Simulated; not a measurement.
## GeSe (model cell, started as zinc blende), mode at q = (0, -0.5, -0.5) of 70.2i cm⁻¹, pattern of space group no. 4: energy from the parent against largest atomic shift, fitted and tested on a withheld row

System: GeSe (model cell, started as zinc blende), mode at q = (0, -0.5, -0.5) of 70.2i cm⁻¹, pattern of space group no. 4, 2 Ge and 2 Se in the cell. Cell as run: a = 4.406, b = 4.406, c = 6.232 Å, angles 90.0, 90.0, 90.0°, 4 atoms. From the study “What GeSe (model cell, started as zinc blende) distorts into”.

Method: DFT PBEsol, scalar-relativistic, plane waves, PAW. Settings shared by all rows: cutoff 420 eV, Methfessel-Paxton occupations, smearing width 0.15 eV. Each path keeps the symmetry of its pattern, so a lower phase may lie along a pattern not tried. A phonon run warned that its eigensolver left some bands unconverged in a pass. The starting cell was built on a prototype and not taken from a measurement, so the phase need not exist.

Computed values, one withheld:

```csv
largest atomic shift (Å),energy from the parent (meV/atom)
0,0.00
0.04,-0.52
0.08,-2.03
0.14,-5.70
0.22,?
0.32,-14.21
0.45,-6.89
0.6,26.12
```

What energy from the parent should the row at largest atomic shift = 0.22 Å hold? Fit a suitable law to the other rows.

**Law.** Measured from the parent, where it is zero, the energy is expanded in even powers of the amplitude, as for a mode whose two signs are alike. In symbols, E = c2 u² + c4 u⁴ + c6 u⁶, with energy from the parent in meV/atom.

**Fit.** Least squares on 6 rows gives c2 = -287.053, c4 = 1579.38 and c6 = -1612.75.

```csv
largest atomic shift (Å),computed,fit,computed − fit
0.04,-0.52,-0.455,-0.065
0.08,-2.03,-1.773,-0.257
0.14,-5.70,-5.032,-0.668
0.32,-14.21,-14.565,0.355
0.45,-6.89,-6.756,-0.134
0.6,26.12,26.104,0.016
```

The quadratic term is negative, so the parent is unstable along this mode; the fit's minimum lies at u = 0.33 Å, 14.6 meV/atom down.

**Prediction.** At largest atomic shift = 0.22 Å the law predicts -10.376 meV/atom. The computed value is -10.89 meV/atom, 0.514 below the prediction (4.9 % of it). The row lies between fitted rows, so this is an interpolation. The miss is 1.5 times the rms residual of the fit, 0.332.

Wall times in the study that this comes from, which may hold more runs than are used here (PBEsol, GeSe, cutoff 420 eV), all on 4 threads of Arm Neoverse N1, shared host:

| run | atoms | k-mesh | q-mesh | runs | wall time |
| --- | --- | --- | --- | --- | --- |
| SCF | 2 | 6×6×6 | – | 1 | 1.4 s |
| cell relaxation | 2 | 10×10×10 | – | 1 | 13 s |
| cell relaxation | 2 | 12×12×12 | – | 1 | 13 s |
| DFPT phonons | 2 | 12×12×12 | – | 1 | 32 s |
| DFPT phonons | 2 | 12×12×12 | 4×4×4 | 1 | 14 min |
| SCF | 4 | 8×8×6 | – | 25 | 8.4 to 84 s each |
| cell relaxation | 4 | 8×8×6 | – | 2 | 5.7 to 7.7 min each |
| cell relaxation | 2 | 8×8×8 | – | 1 | 13 s |
| DFPT phonons | 2 | 8×8×8 | – | 1 | 5.4 min |
| cell relaxation | 4 | 12×12×6 | – | 1 | 25 s |
| DFPT phonons | 4 | 12×12×6 | – | 1 | 2.8 min |

[Logs are printed without paths, hosts, clocks, repeated set-up lines and the standing remarks that a program may print on its own settings, such as how far it seeks lower states.]

[Hosts, paths, dates, database ids (printed as entryN), source tags and the programs' standing remarks are cut or masked in the printed files.]
